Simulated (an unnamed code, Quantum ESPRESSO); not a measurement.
# Complex bands of CsBr, caesium chloride type, lattice constant set to 4.38 Å, part 3 of 4

Wanted: the complex band structure of CsBr, caesium chloride type, lattice constant set to 4.38 Å, as for a tunnel barrier.

Quantum ESPRESSO 7.5; plane-wave DFT, PBE, GBRV ultrasoft pseudopotentials; cross-check by the unnamed code with PAW datasets.

So far. Step 2 (SCF with pw.x): The run needed 7 iterations to bring the estimated error under 1e-09 Ry.

The structure was built from a prototype and need not be the compound's stable phase.

## (3) Complex band structure (continued)

Level of this step: complex band structure by pwcond; plane-wave DFT, PBE, GBRV ultrasoft pseudopotentials (Quantum ESPRESSO).

K across = (1/2, 1/2) in the cell's reciprocal vectors; values within 0.0025 1/Å of each other count once, columns are sorted by size at each energy, a dash where no further value was kept. The Im kz of the slowest decaying states by energy, zero at the highest filled level of the SCF mesh:

```
energy (eV)  decay 1 (Å⁻¹)  decay 2 (Å⁻¹)  decay 3 (Å⁻¹)
      -2.07          0.472          0.547          0.624
      -1.84          0.422            0.5          0.623
      -1.38          0.285          0.358          0.617
      -1.15          0.168          0.221          0.614
      -0.92          0.609           1.46           1.93
      -0.46          0.201          0.598           1.41
      -0.23          0.341          0.592           1.39
       0.00          0.014          0.421          0.585
       0.46           0.24          0.521          0.568
       0.69          0.279          0.557           1.30
       0.92          0.307          0.549          0.586
       1.38          0.342          0.527          0.633
       1.61          0.352          0.515          0.652
       1.84          0.359          0.502           0.67
       2.30          0.365          0.473          0.701
       2.53          0.364          0.457          0.715
       2.99          0.355          0.422          0.747
       3.22          0.348          0.403          0.768
       3.45          0.338          0.381          0.808
       3.91          0.311          0.332          0.813
       4.14          0.294          0.304          0.796
       4.37          0.271          0.778           1.48
       4.83          0.187          0.216          0.738
       5.06          0.122          0.175          0.716
       5.29          0.116          0.692           1.38
       5.75          0.638           1.33           1.34
       5.98          0.607           1.31           1.32
       6.21          0.572           1.28           1.29
       6.67          0.485           1.23           1.37
       6.90          0.423           1.20           1.21
```

K across = (1/4, 0) in the cell's reciprocal vectors; values within 0.0025 1/Å of each other count once, columns are sorted by size at each energy, a dash where no further value was kept. The Im kz of the slowest decaying states by energy, zero at the highest filled level of the SCF mesh:

```
energy (eV)  decay 1 (Å⁻¹)  decay 2 (Å⁻¹)  decay 3 (Å⁻¹)
      -2.07          0.561          0.684          0.927
      -1.84          0.546          0.652          0.914
      -1.38           0.47          0.499          0.669
      -1.15          0.353          0.458          0.663
      -0.92          0.155          0.386          0.641
      -0.46          0.234          0.497          0.752
      -0.23          0.502          0.657          0.689
       0.00          0.162          0.582          0.614
       0.46          0.327          0.665          0.788
       0.69          0.364           0.69           0.75
       0.92          0.389          0.707          0.716
       1.38          0.421           0.66          0.724
       1.61          0.431          0.637          0.726
       1.84          0.436          0.615          0.724
       2.30           0.44          0.574          0.714
       2.53          0.438          0.553          0.706
       2.99          0.427          0.514          0.683
       3.22          0.417          0.494          0.669
       3.45          0.405          0.473          0.653
       3.91           0.37          0.432          0.615
       4.14          0.347          0.409          0.592
       4.37          0.318          0.385          0.567
       4.83          0.242          0.324          0.506
       5.06          0.184           0.28          0.467
       5.29           0.08          0.211          0.418
       5.75          0.283          0.359          0.569
       5.98          0.186          0.197          0.339
       6.21          0.128          0.357          0.505
       6.67           0.29          0.351          0.427
       6.90          0.307          0.342          0.379
```

## (4) Complex band structure, with nz1 = 11

How much does a setting matter? One run is repeated with a change.

File cbs.w.in:

```
&inputcond
  outdir = './out'
  prefixl = 'scf'
  band_file = 'cbs.w'
  ikind = 0
  ewind = 4.0
  epsproj = 1e-05
  nz1 = 11
  energy0 = 6.9
  denergy = -0.23
/
4
  0.00000000 0.00000000 1.00000000
  0.50000000 0.00000000 1.00000000
  0.50000000 0.50000000 1.00000000
  0.25000000 0.00000000 1.00000000
40
```

Launch:

```bash
$ OMP_NUM_THREADS=1 mpirun -n 2 pwcond.x -in cbs.w.in > cbs.w.out
```

Output:

```text
[banner, memory and clock lines left out]
Program PWCOND v.7.5 starts
[citation notice left out]

[...]
./out/scf.save/

     IMPORTANT: XC functional enforced from input :
     Exchange-correlation= PBE
                           (   1   4   3   4   0   0   0)
     Any further DFT definition will be discarded
     Please, verify this is what you really want

     Check: negative core charge=   -0.000001
     Reading collected, re-writing distributed wavefunctions

===== INPUT FILE containing the left lead =====

     GEOMETRY:

     lattice parameter (alat)  =       8.2770  a.u.
     the volume                =     567.0468 (a.u.)^3
     the cross section         =      68.5087 (a.u.)^2
     l of the unit cell        =       1.0000 (alat)
     number of atoms/cell      =            2
     number of atomic types    =            2

     crystal axes: (cart. coord. in units of alat)
               a(1) = (  1.0000  0.0000  0.0000 )
               a(2) = (  0.0000  1.0000  0.0000 )
               a(3) = (  0.0000  0.0000  1.0000 )

   Cartesian axes

     site n.     atom                  positions (alat units)
          1        Cs     tau(  1)=(  0.0000  0.0000  1.0000  )
          2        Br     tau(  2)=(  0.5000  0.5000  0.5000  )

     nr1s                      =           36
     nr2s                      =           36
     nr3s                      =           36
     nr1sx                     =           36
     nr2sx                     =           36
     nr3sx                     =           36
     nr1                       =           40
     nr2                       =           40
     nr3                       =           40
     nr1x                      =           40
     nr2x                      =           40
     nr3x                      =           40

 _______________________________
  Radii of nonlocal spheres:

     type       ibeta     ang. mom.          radius (alat units)
       Cs         1         0                    0.2799
       Cs         2         0                    0.2799
       Cs         3         1                    0.2799
       Cs         4         1                    0.2799
       Cs         5         2                    0.2799
       Cs         6         2                    0.2799
       Br         1         0                    0.2430
       Br         2         0                    0.2430
       Br         3         1                    0.2430
       Br         4         1                    0.2430
       Br         5         2                    0.2430
       Br         6         2                    0.2430
----- General information -----

----- Complex band structure calculation -----

     nrx                       =           36
     nry                       =           36
     nz1                       =           11

     energy0               =         6.9E+00
     denergy               =        -2.3E-01
     nenergy               =         40
     ecut2d                =         4.0E+01
     ewind                 =         4.0E+00
     epsproj               =         1.0E-05

     number of k_|| points=    4
                       cryst. coord.
        k(    1) = (   0.0000000   0.0000000), wk =   0.2500000
        k(    2) = (   0.5000000   0.0000000), wk =   0.2500000
        k(    3) = (   0.5000000   0.5000000), wk =   0.2500000
        k(    4) = (   0.2500000   0.0000000), wk =   0.2500000
----- Information about left lead -----

     nocros                   =           18
     noins                    =           18
     norb                     =           54
     norbf                    =           54
     nrz                      =           36

      iorb      type   ibeta   ang. mom.   m       position (alat)
        1        1       1        0        1   taunew(   1)=(  0.0000  0.0000  0.0000)
        2        1       2        0        1   taunew(   2)=(  0.0000  0.0000  0.0000)
[...]
54        1       6        2        5   taunew(  54)=(  0.0000  0.0000  1.0000)
    k slab    z(k)  z(k+1)     crossing(iorb=1,norb)
    1   0.0000 0.0278 0.0278   111111111111111111000000000000000000000000000000000000
    2   0.0278 0.0556 0.0278   111111111111111111000000000000000000000000000000000000
[...]
36   0.9722 1.0000 0.0278   000000000000000000000000000000000000111111111111111111
 ngper, shell number =          221          32
 ngper, n2d =          221         131
---  E-Ef =    6.9000000  k =    0.0000000   0.0000000
---  ie =          1  ik =          1
 Nchannels of the left tip =            2
 Right moving states:
   k1(2pi/a)   k2(2pi/a)   E-Ef (eV)
   0.3554968   0.0000000   6.9000000
   0.4515211   0.0000000   6.9000000
 Left moving states:
   k1(2pi/a)   k2(2pi/a)   E-Ef (eV)
  -0.3554968   0.0000000   6.9000000
  -0.4515211   0.0000000   6.9000000

---  E-Ef =    6.6700000  k =    0.0000000   0.0000000
---  ie =          2  ik =          1
 Nchannels of the left tip =            2
 Right moving states:
   k1(2pi/a)   k2(2pi/a)   E-Ef (eV)
   0.3235632   0.0000000   6.6700000
   0.4055556   0.0000000   6.6700000
 Left moving states:
   k1(2pi/a)   k2(2pi/a)   E-Ef (eV)
  -0.3235632   0.0000000   6.6700000
  -0.4055556   0.0000000   6.6700000
[... further energies and points left out ...]
---  E-Ef =   -1.8400000  k =    0.2500000   0.0000000
---  ie =         39  ik =          4
 Nchannels of the left tip =            0
 Right moving states:
   k1(2pi/a)   k2(2pi/a)   E-Ef (eV)
 Left moving states:
   k1(2pi/a)   k2(2pi/a)   E-Ef (eV)

---  E-Ef =   -2.0700000  k =    0.2500000   0.0000000
---  ie =         40  ik =          4
 Nchannels of the left tip =            0
 Right moving states:
   k1(2pi/a)   k2(2pi/a)   E-Ef (eV)
 Left moving states:
   k1(2pi/a)   k2(2pi/a)   E-Ef (eV)

[...]
```

Beside the run it was changed from:

```
                                       quantity  this run  unchanged run  difference
peak of the smallest κ at the zone centre (Å⁻¹)     0.317          0.317           0
       peak of the smallest κ at (1/2, 0) (Å⁻¹)     0.521          0.521           0
     peak of the smallest κ at (1/2, 1/2) (Å⁻¹)     0.365          0.365           0
```

The physical values in this table stay within 0.05 %.

## (5) Complex band structure, with nenergy = 0

Another try, with an input changed as a hurried user might.

File cbs.bad.in:

```
&inputcond
  outdir = './out'
  prefixl = 'scf'
  band_file = 'cbs.bad'
  ikind = 0
  ewind = 4.0
  epsproj = 1e-05
  nz1 = 7
  energy0 = 6.9
  denergy = -0.23
/
4
  0.00000000 0.00000000 1.00000000
  0.50000000 0.00000000 1.00000000
  0.50000000 0.50000000 1.00000000
  0.25000000 0.00000000 1.00000000
0
```

Launch:

```bash
$ OMP_NUM_THREADS=1 mpirun -n 2 pwcond.x -in cbs.bad.in > cbs.bad.out
```

Output:

```text
[banner, memory and clock lines left out]
Program PWCOND v.7.5 starts
[citation notice left out]

[...]
./out/scf.save/

     IMPORTANT: XC functional enforced from input :
     Exchange-correlation= PBE
                           (   1   4   3   4   0   0   0)
     Any further DFT definition will be discarded
     Please, verify this is what you really want

     Check: negative core charge=   -0.000001
     Reading collected, re-writing distributed wavefunctions

===== INPUT FILE containing the left lead =====

     GEOMETRY:

     lattice parameter (alat)  =       8.2770  a.u.
     the volume                =     567.0468 (a.u.)^3
     the cross section         =      68.5087 (a.u.)^2
     l of the unit cell        =       1.0000 (alat)
     number of atoms/cell      =            2
     number of atomic types    =            2

     crystal axes: (cart. coord. in units of alat)
               a(1) = (  1.0000  0.0000  0.0000 )
               a(2) = (  0.0000  1.0000  0.0000 )
               a(3) = (  0.0000  0.0000  1.0000 )

   Cartesian axes

     site n.     atom                  positions (alat units)
          1        Cs     tau(  1)=(  0.0000  0.0000  1.0000  )
          2        Br     tau(  2)=(  0.5000  0.5000  0.5000  )

     nr1s                      =           36
     nr2s                      =           36
     nr3s                      =           36
     nr1sx                     =           36
     nr2sx                     =           36
     nr3sx                     =           36
     nr1                       =           40
     nr2                       =           40
     nr3                       =           40
     nr1x                      =           40
     nr2x                      =           40
     nr3x                      =           40

 _______________________________
  Radii of nonlocal spheres:

     type       ibeta     ang. mom.          radius (alat units)
       Cs         1         0                    0.2799
       Cs         2         0                    0.2799
       Cs         3         1                    0.2799
       Cs         4         1                    0.2799
       Cs         5         2                    0.2799
       Cs         6         2                    0.2799
       Br         1         0                    0.2430
       Br         2         0                    0.2430
       Br         3         1                    0.2430
       Br         4         1                    0.2430
       Br         5         2                    0.2430
       Br         6         2                    0.2430
----- General information -----

----- Complex band structure calculation -----

     nrx                       =           36
     nry                       =           36
     nz1                       =            7

     energy0               =         6.9E+00
     denergy               =        -2.3E-01
     nenergy               =          0
     ecut2d                =         4.0E+01
     ewind                 =         4.0E+00
     epsproj               =         1.0E-05

     number of k_|| points=    4
                       cryst. coord.
        k(    1) = (   0.0000000   0.0000000), wk =   0.2500000
        k(    2) = (   0.5000000   0.0000000), wk =   0.2500000
        k(    3) = (   0.5000000   0.5000000), wk =   0.2500000
        k(    4) = (   0.2500000   0.0000000), wk =   0.2500000
----- Information about left lead -----

     nocros                   =           18
     noins                    =           18
     norb                     =           54
     norbf                    =           54
     nrz                      =           36

      iorb      type   ibeta   ang. mom.   m       position (alat)
        1        1       1        0        1   taunew(   1)=(  0.0000  0.0000  0.0000)
        2        1       2        0        1   taunew(   2)=(  0.0000  0.0000  0.0000)
[...]
54        1       6        2        5   taunew(  54)=(  0.0000  0.0000  1.0000)
    k slab    z(k)  z(k+1)     crossing(iorb=1,norb)
    1   0.0000 0.0278 0.0278   111111111111111111000000000000000000000000000000000000
    2   0.0278 0.0556 0.0278   111111111111111111000000000000000000000000000000000000
[...]
36   0.9722 1.0000 0.0278   000000000000000000000000000000000000111111111111111111
 ngper, shell number =          221          32
 ngper, n2d =          221         122
 ngper, shell number =          220          48
 ngper, n2d =          220         128
 ngper, shell number =          216          26
 ngper, n2d =          216         124
 ngper, shell number =          223          87
 ngper, n2d =          223         127

[...]
```

The run finished, but its numbers are not taken as the system's. The fault: no energies.

(Continued in part 4 of 4.)

[Logs are printed without paths, hosts, clocks, repeated set-up lines and the standing remarks that a program may print on its own settings, such as how far it seeks lower states.]

[Hosts, paths, dates, database ids (printed as entryN), source tags and the programs' standing remarks are cut or masked in the printed files.]

[Maps of the electrostatic potential energy from the unnamed code leave out the sawtooth potential of an applied field or a dipole correction, so their vacuum need not be flat; planar profiles and work functions include it.]
